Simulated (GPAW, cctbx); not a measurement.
## By hand: from a DFT structure factor to an extinction distance in HfRu

HfRu, Pm-3m (no. 221), a = 3.2503 Å, b = 3.2503 Å, c = 3.2503 Å, α = 90.00°, β = 90.00°, γ = 90.00°.

```
atom  mult.    x    y    z
 Hf1      1    0    0    0
 Ru1      1  1/2  1/2  1/2
```

The structure was built from the caesium chloride structure type, with a starting volume within about 10 % of a database entry's, and then relaxed; it need not be the stable form.

A DFT run (GPAW, PBE, 450 eV, 7×7×7 k-points, Fermi–Dirac width 0.1 eV) gives the static X-ray structure factor of 111 as 24.901 e for the conventional cell; superposed free atoms give 24.726 e. **Problem.** Find the Fourier component V of the crystal potential and the two-beam extinction distance at 120 kV in both cases, then the holographic phase shift per nanometre.

## 1. Geometry

The cell volume is Ω = 34.34 Å³ and d(111) = 1.8766 Å, so g = 1/d = 0.5329 Å⁻¹.

## 2. The nuclei

Electrons feel nuclei as well as electrons, so the nuclear charges are summed with the same phases.

Phase sums Σ exp(2πi h·x), turned so that the total is real and positive: Hf +1.000, Ru -1.000. Then F_Z = 72 × (+1.000) + 44 × (-1.000) = 28.00 e. The electron term has the same sign for this reflection.

## 3. Mott–Bethe

Poisson's equation, term by term, gives V = (e/4πε₀)(F_Z − F)/(πΩg²), with e/4πε₀ = 14.3996 V Å.

The prefactor is 14.3996 × 1.8766²/(π × 34.34) = 0.47008 V per electron. Free atoms: (28.00 − 24.726) × 0.47008 = 1.539 V. Crystal: (28.00 − 24.901) × 0.47008 = 1.457 V. F changes by +0.71 % and V by -5.3 %: the same 0.18 e is measured against F_Z − F = 3.3 e in place of F = 24.7 e.

## 4. Extinction distance

In the two-beam case ξ = 1/(λU) with U = 2γm₀eV/h², that is ξ = 150.41 V Å²/(γλV).

At 120 kV, λ = 0.03349 Å and γ = 1.2348. Free atoms: ξ = 2363 Å. Crystal: ξ = 2497 Å. The thickness fringes go as sin²(πt/ξ), so the two patterns slip by a quarter of a period when t|1/ξ₁ − 1/ξ₀| = 1/4, at t ≈ 1105 nm, thicker than usual samples. Thermal motion, absorption and many-beam coupling, left out here, change a real pattern.

## 5. Phase shift

A slab run (normal [001], unrelaxed) gives a mean inner potential of 27.70 V; free atoms give 31.10 V. The phase shift is φ = C_E V₀ t, with C_E = (2π/λE)(E + m₀c²)/(E + 2m₀c²).

C_E = 8.638 × 10⁻³ rad/(V nm). The shift is 0.2393 rad/nm in the crystal and 0.2686 rad/nm for free atoms. A sample 50 nm thick gives φ = 11.97 rad; read with the free-atom value it would seem 44.5 nm thick.

## 6. Answer

V(111) is 1.46 V against 1.54 V, and ξ is 2497 against 2363 Å. The phase shift is 0.239 rad/nm, and free atoms would misjudge a thickness by -11 %. Limits: static atoms, two beams.

Wall times in the study that this comes from, which may hold more runs than are used here (HfRu), on shared hosts:

| program | run | level | atoms | k-mesh | cutoff | hardware | wall time |
| --- | --- | --- | --- | --- | --- | --- | --- |
| GPAW | relaxation | PBE | 2 | 6×6×6 | 570 eV | 4 MPI ranks of Arm Neoverse V2 | 12 s |
| GPAW | SCF and density | PBE | 2 | 7×7×7 | 450 eV | 4 MPI ranks of Arm Neoverse V2 | 4.9 s |
| cctbx | structure factors | – | – | – | – | 1 thread of Arm Neoverse V2 | 0.23 s |
| GPAW | slab of the crystal | PBE | – | 5×5×1 | 450 eV | 4 MPI ranks of Arm Neoverse V2 | 21 s |

Each time is that of one step. Some steps read the files of earlier runs, which need not all be listed here.

[Outputs are excerpts: Python notices, other lines and further rows are left out; steps that failed or that the build refused (PBEsol, TPSS) are not shown.]

[Logs are printed without paths, hosts, clocks, repeated set-up lines and the standing remarks that a program may print on its own settings, such as how far it seeks lower states.]
